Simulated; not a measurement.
# Simulated STM of Co(0001)-(2x2)-H, hcp site

Wanted: filled- and empty-state images of Co(0001)-(2x2)-H, hcp site.

Main program and level: unnamed code; plane-wave DFT, PBE, built-in PAW, in the first sound run; inputs show where later runs differ.

This is a report of a sequence of runs, with most program output left out.

## 1. Starting point

The cell holds 17 atoms: 16 Co and 1 H. Its edges and angles: a = 5.020 Å, b = 5.020 Å, c = 23.788 Å, α = 90.0°, β = 90.0°, γ = 60.0°. Vacuum lies along c.

## 2. Relaxation

The structure is relaxed first, because levels and dipoles at a surface follow the positions of the outer atoms.

input.yaml reads:

```yaml
crystal:
  lattice:
    - [5.02, 0.0, 0.0]
    - [2.51, 4.347447527, 0.0]
    - [0.0, 0.0, 23.7876109241]
  atoms:
    - { symbol: Co, position: [0.33333333, 0.33333333, 0.3573288645], spin: 1.7 }
    - { symbol: Co, position: [0.33333333, 0.83333333, 0.3573288645], spin: 1.7 }
    - { symbol: Co, position: [0.83333333, 0.33333333, 0.3573288645], spin: 1.7 }
    - { symbol: Co, position: [0.83333333, 0.83333333, 0.3573288645], spin: 1.7 }
    - { symbol: Co, position: [0.0, 0.0, 0.4429032421], spin: 1.7 }
    - { symbol: Co, position: [0.0, 0.5, 0.4429032421], spin: 1.7 }
    - { symbol: Co, position: [0.5, 0.0, 0.4429032421], spin: 1.7 }
    - { symbol: Co, position: [0.5, 0.5, 0.4429032421], spin: 1.7 }
    - { symbol: Co, position: [0.33333333, 0.33333333, 0.5284776197], spin: 1.7 }
    - { symbol: Co, position: [0.33333333, 0.83333333, 0.5284776197], spin: 1.7 }
    - { symbol: Co, position: [0.83333333, 0.33333333, 0.5284776197], spin: 1.7 }
    - { symbol: Co, position: [0.83333333, 0.83333333, 0.5284776197], spin: 1.7 }
    - { symbol: Co, position: [0.0, 0.0, 0.6140519973], spin: 1.7 }
    - { symbol: Co, position: [0.0, 0.5, 0.6140519973], spin: 1.7 }
    - { symbol: Co, position: [0.5, 0.0, 0.6140519973], spin: 1.7 }
    - { symbol: Co, position: [0.5, 0.5, 0.6140519973], spin: 1.7 }
    - { symbol: H, position: [0.3333333333, 0.3333333333, 0.6426711355] }
magnetization:
  spin_polarized: true
kpoints:
  mp_grid: { grid: [7, 7, 1] }
hamiltonian:
  xc: pbe
scf:
  occupations: { method: fermi_dirac, width: 0.1 }
  convergence: { dr2_threshold: 1.0e-08 }
efield:
  axis: 3
  dipole_correction: true
  ramp_position: 0.97
  ramp_width: 0.06
relax:
  f_tol: 0.015
  max_steps: 90
  constraints: [{ sites: [0, 1, 2, 3, 4, 5, 6, 7] }]
output:
  write_potential: true
  write_density: true
  volumetric_format: npy
```

Launch:

```
$ dft run input.yaml --threads 4 --pin off --max-ram 12288MiB --backend cpu --events-out ev --progress --plain --runs-dir out
```

Run time: 5.7 min. Hardware: 4 threads of Arm Neoverse V1, shared host; peak memory 2.5 GiB; 22 min of CPU time.

The steps of the relaxation:

```csv
step,energy less that of the first step (eV),largest force component (eV/Å)
1,0.0000,1.2643
2,-0.1682,0.7758
3,-0.2595,0.0914
4,-0.2613,0.0114
```

Forces are held to the 6 operations that the run works with; a distortion that breaks them can't arise in this run.

The atoms that moved most (Å):

```csv
atom,dx,dy,dz,length
H17,0.000,0.000,0.203,0.203
Co13,0.000,0.000,-0.091,0.091
Co16,0.011,0.006,-0.065,0.066
Co14,-0.011,0.006,-0.065,0.066
Co15,0.000,-0.013,-0.065,0.066
Co10,0.002,-0.001,0.010,0.010
Co11,0.000,0.002,0.010,0.010
Co12,-0.002,-0.001,0.010,0.010
```

Numbers from this step:

| Item | Value |
| --- | --- |
| energy at zero smearing | -82028.8790 eV |
| total moment | 26.91 μB |
| work function, upper face | 4.915 eV |
| work function, lower face | 4.987 eV |
| dipole along the normal | 0.008597 e·Å |
| step between the vacuum levels | -0.07127 eV |

Site moment by atom:

```csv
atom,site moment (μB)
Co1,1.81
Co2,1.81
Co3,1.81
Co4,1.81
Co5,1.74
Co6,1.74
Co7,1.74
Co8,1.74
Co9,1.77
Co10,1.73
Co11,1.73
Co12,1.73
Co13,1.83
Co14,1.54
Co15,1.54
Co16,1.54
H17,-0.01
```

The relaxation took 4 steps and lowered the energy by 0.26 eV; the largest force on the free atoms ends at 0.011 eV/Å.

The work function of the upper face is 4.92 eV.

## 3. Images and spectra

This step: plane-wave DFT, PBE, built-in PAW; Tersoff-Hamann images.

In the Tersoff-Hamann model the current follows the density of the states between the Fermi level and the bias, at the tip's place. That density is a faint tail, so the mesh is dense, empty bands are added and converged tightly, and narrow windows give the spectrum.

input.yaml reads:

```yaml
crystal:
  lattice:
    - [5.02, 0.0, 0.0]
    - [2.51, 4.347447527, 0.0]
    - [0.0, 0.0, 23.7876109241]
  atoms:
    - { symbol: Co, position: [0.3333333333, 0.3333333333, 0.3573288645], spin: 1.7 }
    - { symbol: Co, position: [0.3333333333, 0.8333333333, 0.3573288645], spin: 1.7 }
    - { symbol: Co, position: [0.8333333333, 0.3333333333, 0.3573288645], spin: 1.7 }
    - { symbol: Co, position: [0.8333333333, 0.8333333333, 0.3573288645], spin: 1.7 }
    - { symbol: Co, position: [0.0, 0.0, 0.4429032421], spin: 1.7 }
    - { symbol: Co, position: [0.0, 0.5, 0.4429032421], spin: 1.7 }
    - { symbol: Co, position: [0.5, 0.0, 0.4429032421], spin: 1.7 }
    - { symbol: Co, position: [0.5, 0.5, 0.4429032421], spin: 1.7 }
    - { symbol: Co, position: [0.3333333333, 0.3333333333, 0.5286493216], spin: 1.7 }
    - { symbol: Co, position: [0.3337369433, 0.8331315284, 0.5288781121], spin: 1.7 }
    - { symbol: Co, position: [0.8331315284, 0.3337369433, 0.5288781121], spin: 1.7 }
    - { symbol: Co, position: [0.8331315284, 0.8331315284, 0.5288781121], spin: 1.7 }
    - { symbol: Co, position: [0.0, 0.0, 0.6102160194], spin: 1.7 }
    - { symbol: Co, position: [-0.0029887519, 0.5014943759, 0.6113269656], spin: 1.7 }
    - { symbol: Co, position: [0.5014943759, -0.0029887519, 0.6113269656], spin: 1.7 }
    - { symbol: Co, position: [0.5014943759, 0.5014943759, 0.6113269656], spin: 1.7 }
    - { symbol: H, position: [0.3333333333, 0.3333333333, 0.6512181472] }
magnetization:
  spin_polarized: true
kpoints:
  mp_grid: { grid: [18, 18, 1] }
hamiltonian:
  xc: pbe
scf:
  occupations: { method: fermi_dirac, width: 0.05 }
  convergence: { dr2_threshold: 1.0e-09 }
  n_extra_bands: 33
efield:
  axis: 3
  dipole_correction: true
  ramp_position: 0.97
  ramp_width: 0.06
output:
  band_densities:
    - { e_range: [-0.1, 0] }
    - { e_range: [-0.5, 0] }
    - { e_range: [-1.0, 0] }
    - { e_range: [0, 0.1] }
    - { e_range: [0, 0.5] }
    - { e_range: [0, 1.0] }
    - { e_range: [-2.0, -1.8] }
    - { e_range: [-1.8, -1.6] }
    - { e_range: [-1.6, -1.4] }
    - { e_range: [-1.4, -1.2] }
    - { e_range: [-1.2, -1.0] }
    - { e_range: [-1.0, -0.8] }
    - { e_range: [-0.8, -0.6] }
    - { e_range: [-0.6, -0.4] }
    - { e_range: [-0.4, -0.2] }
    - { e_range: [-0.2, 0.0] }
    - { e_range: [0.0, 0.2] }
    - { e_range: [0.2, 0.4] }
    - { e_range: [0.4, 0.6] }
    - { e_range: [0.6, 0.8] }
    - { e_range: [0.8, 1.0] }
    - { e_range: [1.0, 1.2] }
    - { e_range: [1.2, 1.4] }
    - { e_range: [1.4, 1.6] }
    - { e_range: [1.6, 1.8] }
    - { e_range: [1.8, 2.0] }
  band_residual_tolerance: 0.0001
  dos: { projected: true, e_range: [-5, 4] }
  write_potential: true
  write_density: true
  volumetric_format: npy
basis:
  ecutwfc: "600 eV"
```

The job ended after 27 min (4 threads; peak memory 11 GiB).

This step gave:

| Property | Result |
| --- | --- |
| energy at zero smearing | -82028.9654 eV |
| total moment | 27.10 μB |
| work function, upper face | 4.909 eV |
| work function, lower face | 4.994 eV |
| dipole along the normal | 0.01026 e·Å |
| decay constant at -0.1 V | 1.192 Å⁻¹ |
| decay constant at -0.5 V | 1.210 Å⁻¹ |
| decay constant at -1 V | 1.233 Å⁻¹ |
| decay constant at +0.1 V | 1.180 Å⁻¹ |
| decay constant at +0.5 V | 1.201 Å⁻¹ |
| decay constant at +1 V | 1.143 Å⁻¹ |
| step between the vacuum levels | -0.08508 eV |

Tip height over the top atom over a1 and a2. Constant current at the density 7.728e-05 e/Å^3, sample bias +0.5 V.

Values in Å, 12 rows by 16 columns, each cell a mean:
```
2.458 2.458 2.460 2.465 2.476 2.492 2.507 2.521 2.525 2.520 2.508 2.491 2.476 2.466 2.460 2.458
2.459 2.458 2.460 2.465 2.474 2.487 2.501 2.516 2.524 2.526 2.520 2.507 2.492 2.479 2.468 2.461
2.467 2.463 2.462 2.466 2.476 2.487 2.500 2.514 2.523 2.528 2.527 2.520 2.509 2.496 2.483 2.473
2.485 2.477 2.473 2.474 2.481 2.492 2.504 2.515 2.523 2.528 2.529 2.527 2.522 2.514 2.504 2.493
2.507 2.499 2.492 2.490 2.493 2.501 2.510 2.519 2.525 2.528 2.529 2.529 2.528 2.525 2.520 2.514
2.522 2.517 2.512 2.509 2.509 2.513 2.517 2.523 2.525 2.526 2.525 2.524 2.524 2.525 2.525 2.524
2.521 2.522 2.523 2.523 2.523 2.523 2.524 2.524 2.522 2.519 2.516 2.512 2.511 2.512 2.516 2.519
2.505 2.511 2.518 2.524 2.528 2.529 2.528 2.522 2.516 2.509 2.503 2.497 2.494 2.493 2.496 2.500
2.482 2.489 2.499 2.510 2.521 2.528 2.528 2.522 2.512 2.500 2.490 2.482 2.478 2.476 2.477 2.479
2.466 2.469 2.479 2.491 2.506 2.519 2.525 2.522 2.512 2.497 2.483 2.472 2.466 2.464 2.464 2.464
2.459 2.460 2.465 2.475 2.491 2.508 2.519 2.523 2.517 2.502 2.487 2.472 2.463 2.459 2.458 2.458
2.458 2.458 2.460 2.467 2.480 2.498 2.512 2.523 2.523 2.513 2.498 2.480 2.467 2.461 2.458 2.458
```
Columns: a1 from 0 to 0.978; rows upwards: a2 from 0 to 0.978.

Tip height over the top atom over a1 and a2. Constant current at the density 2.171e-06 e/Å^3, sample bias +0.5 V.

Ten even steps from '_' (3.973 Å) to '@' (4.028 Å):
```
________..::--==++************++==--::..______
________..::--==++****######****++==--::..____
________..::--==++**####%%%%####**++==--::..__
....__....::--==++**##%%%%%%%%%%##**++==--::..
::........::--==++**##%%%%@@@@%%%%##**++==--::
--::::::::::--==++**##%%@@@@@@@@@@%%##**++==--
==--::::::::--==++**##%%@@@@@@@@@@@@%%##**++==
====----------==++**##%%%%@@@@@@@@@@%%%%##**++
++====------====++****##%%@@@@@@@@@@@@%%##****
**++============++++**##%%%%@@@@@@@@@@%%%%##**
**++++==========++++****##%%%%%%@@@@%%%%%%##**
****++++========++++++****####%%%%%%%%%%####**
****++++++======++++++++******############****
++++++++++++======++++++++++******************
++++++++++==========++++++++++++++++++++++++++
==============================================
------========================----------------
::::------========++========----::::::::::::::
..::::::----====++++++======----::::..........
......::::--====++++++++====----::::....______
____....::----==++++++++++====--::::..________
______..::::--==++++****++++====--::....______
______....::--==++++********++====--::..______
```
Columns: a1 from 0 to 0.978; rows upwards: a2 from 0 to 0.978.

Tip height over the top atom over a1 and a2. Constant current at the density 1.453e-05 e/Å^3, sample bias -0.1 V.

Values in Å, 12 rows by 16 columns, each cell a mean:
```
2.45 2.45 2.45 2.46 2.47 2.48 2.49 2.50 2.51 2.50 2.49 2.48 2.47 2.46 2.45 2.45
2.45 2.45 2.45 2.46 2.47 2.48 2.49 2.50 2.50 2.50 2.50 2.49 2.48 2.47 2.46 2.45
2.46 2.46 2.46 2.46 2.47 2.48 2.49 2.49 2.50 2.50 2.50 2.50 2.49 2.48 2.47 2.47
2.48 2.48 2.48 2.48 2.48 2.48 2.49 2.49 2.50 2.50 2.50 2.50 2.50 2.49 2.49 2.48
2.50 2.50 2.51 2.51 2.51 2.50 2.50 2.50 2.50 2.50 2.50 2.50 2.50 2.50 2.50 2.50
2.51 2.52 2.53 2.54 2.54 2.54 2.53 2.51 2.51 2.50 2.50 2.50 2.50 2.50 2.50 2.51
2.51 2.53 2.55 2.56 2.57 2.57 2.56 2.54 2.52 2.50 2.50 2.49 2.49 2.49 2.50 2.50
2.50 2.52 2.54 2.57 2.58 2.59 2.58 2.56 2.54 2.51 2.49 2.48 2.48 2.48 2.48 2.49
2.48 2.49 2.52 2.54 2.57 2.58 2.58 2.57 2.55 2.52 2.49 2.48 2.47 2.47 2.47 2.47
2.46 2.47 2.49 2.51 2.54 2.56 2.57 2.56 2.55 2.52 2.49 2.47 2.46 2.46 2.46 2.46
2.45 2.45 2.46 2.48 2.50 2.52 2.53 2.54 2.53 2.51 2.49 2.47 2.46 2.45 2.45 2.45
2.45 2.45 2.45 2.46 2.48 2.49 2.51 2.52 2.52 2.51 2.49 2.48 2.46 2.45 2.45 2.45
```
Columns: a1 from 0 to 0.978; rows upwards: a2 from 0 to 0.978.

Tip height over the top atom over a1 and a2. Constant current at the density 1.262e-04 e/Å^3, sample bias -1 V.

Values in Å, 12 rows by 16 columns, each cell a mean:
```
2.459 2.461 2.468 2.478 2.489 2.499 2.507 2.513 2.514 2.513 2.508 2.499 2.489 2.479 2.468 2.462
2.466 2.464 2.469 2.478 2.490 2.503 2.512 2.519 2.523 2.524 2.521 2.515 2.506 2.495 2.482 2.472
2.477 2.471 2.471 2.477 2.489 2.502 2.514 2.523 2.528 2.531 2.531 2.527 2.521 2.511 2.498 2.486
2.490 2.482 2.477 2.479 2.487 2.499 2.510 2.521 2.529 2.534 2.535 2.534 2.529 2.521 2.510 2.499
2.502 2.494 2.488 2.487 2.490 2.497 2.505 2.516 2.523 2.531 2.534 2.534 2.532 2.526 2.518 2.509
2.508 2.503 2.500 2.498 2.498 2.500 2.504 2.510 2.515 2.523 2.527 2.530 2.530 2.526 2.520 2.513
2.508 2.506 2.506 2.507 2.508 2.508 2.507 2.506 2.508 2.512 2.516 2.520 2.522 2.520 2.516 2.511
2.501 2.500 2.503 2.508 2.512 2.514 2.512 2.506 2.502 2.500 2.502 2.505 2.508 2.509 2.506 2.503
2.489 2.489 2.492 2.499 2.507 2.512 2.512 2.507 2.500 2.492 2.489 2.489 2.491 2.493 2.492 2.490
2.476 2.476 2.481 2.487 2.496 2.505 2.508 2.506 2.500 2.490 2.483 2.478 2.476 2.477 2.477 2.476
2.465 2.467 2.472 2.479 2.489 2.498 2.504 2.506 2.502 2.494 2.486 2.477 2.471 2.467 2.464 2.464
2.459 2.462 2.469 2.477 2.487 2.496 2.504 2.508 2.508 2.504 2.497 2.487 2.478 2.469 2.462 2.459
```
Columns: a1 from 0 to 0.978; rows upwards: a2 from 0 to 0.978.

Density over a1 and a2. Constant height 4 Å over the top atom, sample bias +1 V, tip polarisation 0.4 along the up spin.

Ten even steps from '_' (5.57 × 1e-6 e/Å³) to '@' (6.26 × 1e-6 e/Å³):
```
--------------====================------------
------------======++++++++++++++======--------
------------====++******####******++====------
------------====++**######%%######**++====----
----::::----====++**##%%%%%%%%%%%%##**++====--
--::::::::----==++**##%%%%@@@@@@%%%%##**++==--
--::::::::::--====**##%%%%@@@@@@@@%%%%##**====
----::....::::--==++**##%%@@@@@@@@@@%%##**++==
==--::......::::--==++**##%%@@@@@@@@%%##**++==
==--::........::::--==++##%%%%@@@@@@%%%%##++==
==--::....__......::--==++####%%%%%%%%####++==
==--::....______....::--==++**##%%%%%%##**++==
==--::..__________....::--==++**########**++==
==--::..____________....::--==++**********++==
----::....____________....::--====++++++++====
----::....______________..::::--==============
--::::....______________....::::----========--
--::::......______________....::::------------
----::::..........____..........::::----------
----::::::......................::::::--------
------::::::::::::::::::::::::::::::::--------
----------::::------------------::::----------
------------------============----------------
```
Columns: a1 from 0 to 0.978; rows upwards: a2 from 0 to 0.978.

The local density of states 4 A over the top atom by energy, zero at the Fermi level; values in e/(Å³ eV):

```csv
energy (eV),mean over the cell,over H (atom 17),over Co (atom 13)
-1.90,6.7e-7,6.6e-7,6.5e-7
-1.70,1.3e-6,1.3e-6,1.3e-6
-1.50,1.3e-6,1.1e-6,1.4e-6
-1.30,1.2e-6,9.9e-7,1.1e-6
-1.10,1.9e-6,1.8e-6,1.8e-6
-0.90,1.8e-6,1.8e-6,1.7e-6
-0.70,3.1e-6,3.2e-6,2.7e-6
-0.50,3.6e-6,3.6e-6,3.4e-6
-0.30,4.1e-6,3.8e-6,4.2e-6
-0.10,3.8e-6,3.9e-6,3.6e-6
-0.05,4.2e-6,4.5e-6,4.0e-6
0.05,8.5e-6,9.3e-6,7.5e-6
0.10,6.1e-6,6.7e-6,5.3e-6
0.30,2.7e-6,2.5e-6,2.7e-6
0.50,6.1e-6,5.3e-6,6.3e-6
0.70,6.4e-6,5.6e-6,6.7e-6
0.90,7.6e-6,7.4e-6,7.6e-6
1.10,6.9e-6,7.7e-6,6.3e-6
1.30,1.1e-5,9.6e-6,1.1e-5
1.50,1.2e-5,1.2e-5,1.1e-5
1.70,1.3e-5,1.0e-5,1.4e-5
1.90,1.9e-5,1.6e-5,2.0e-5
```

Table of spin polarisation of the vacuum states at 4 A by energy, zero at the Fermi level:

```csv
energy (eV),mean over the cell,over H (atom 17),over Co (atom 13)
-1.90,0.666,0.866,0.602
-1.70,0.485,0.745,0.312
-1.50,0.314,0.423,0.308
-1.30,0.138,0.247,0.135
-1.10,-0.336,-0.333,-0.312
-0.90,-0.406,-0.323,-0.422
-0.70,-0.406,-0.315,-0.431
-0.50,-0.679,-0.483,-0.772
-0.30,-0.766,-0.790,-0.743
-0.10,0.141,0.154,0.156
-0.05,0.194,0.281,0.161
0.05,-0.672,-0.591,-0.702
0.10,-0.621,-0.557,-0.635
0.30,-0.207,0.107,-0.344
0.50,0.254,0.313,0.243
0.70,0.157,0.106,0.161
0.90,0.332,0.302,0.324
1.10,-0.131,-0.110,-0.158
1.30,0.175,0.121,0.170
1.50,0.129,0.0367,0.168
1.70,0.0383,-0.112,0.0757
1.90,-0.0715,-0.0919,-0.0518
```

States from 0 to 0.1 eV. Planar mean of the window's density against height over the top atom:

```csv
height over the top atom (Å),planar mean of the window's density (e/Å³)
1.50,2.4e-4
1.75,1.4e-4
2.00,8.3e-5
2.25,4.8e-5
2.50,2.8e-5
2.75,1.6e-5
3.00,8.8e-6
3.25,4.9e-6
3.50,2.8e-6
3.75,1.5e-6
4.00,8.5e-7
4.25,4.7e-7
4.50,2.6e-7
4.75,1.4e-7
5.00,7.9e-8
5.25,4.4e-8
5.50,2.4e-8
5.75,1.3e-8
6.00,7.3e-9
6.25,4.1e-9
6.50,2.2e-9
6.75,1.2e-9
```

Projected DOS per atom over height of the atomic layer and energy from the Fermi level. Layers: Co4 Co4 Co4 Co4 H from below.

Ten even steps from '0' (0.04 states/eV) to '9' (3.04 states/eV), each cell a mean:
```
00000
00000
00000
00000
00000
00000
22220
56650
43340
32230
43230
87880
98890
86670
65450
97780
66670
35430
34430
23430
23320
12210
```
Columns: height of the atomic layer (Å) from 8.5 to 15.5 (not evenly spaced); rows upwards: energy from the Fermi level (eV) from -4.97 to 3.92.

Site moment by atom:

```csv
atom,site moment (μB)
Co1,1.84
Co2,1.83
Co3,1.83
Co4,1.83
Co5,1.74
Co6,1.75
Co7,1.75
Co8,1.75
Co9,1.78
Co10,1.73
Co11,1.73
Co12,1.73
Co13,1.85
Co14,1.55
Co15,1.55
Co16,1.55
H17,-0.01
```

Spin density in the ca plane at fractional y = 0.333, with atoms of Co and H within 0.2 Å of it.

Ten even steps from '0' (0.0 e/Å³) to '9' (5.8 e/Å³), each cell a mean:
```
00001000000000010000000000000000000000000000
00038200000000273000000000000000000000000000
00036200000000163000000000000000000000000000
00000000000000000000000000000000000000000000
00000000000000000000000000000000000000000000
00000000000000000000000000000000000000000000
00000000000000000000000000000000000000000000
00013100000000131000000000000000000000000000
00049300000000294000000000000000000000000000
00012100000000121000000000000000000000000000
00000000000000000000000000000000000000000000
00000000000000000000000000000000000000000000
00000000000000000000000000000000000000000000
```
Columns run along c (16.0 Å, from fractional 0.29 to 0.97 of the cell), rows up along a (5.0 Å). Atoms in or near the plane, at fractional coordinates: Co at (0.36, 0.33), Co at (0.36, 0.83), Co at (0.53, 0.33), Co at (0.53, 0.83), H at (0.65, 0.33).

(Continued in part 2 of 2.)

[Logs are printed without paths, hosts, clocks, repeated set-up lines and the standing remarks that a program may print on its own settings, such as how far it seeks lower states.]

[Hosts, paths, dates, database ids (printed as entryN), source tags and the programs' standing remarks are cut or masked in the printed files.]
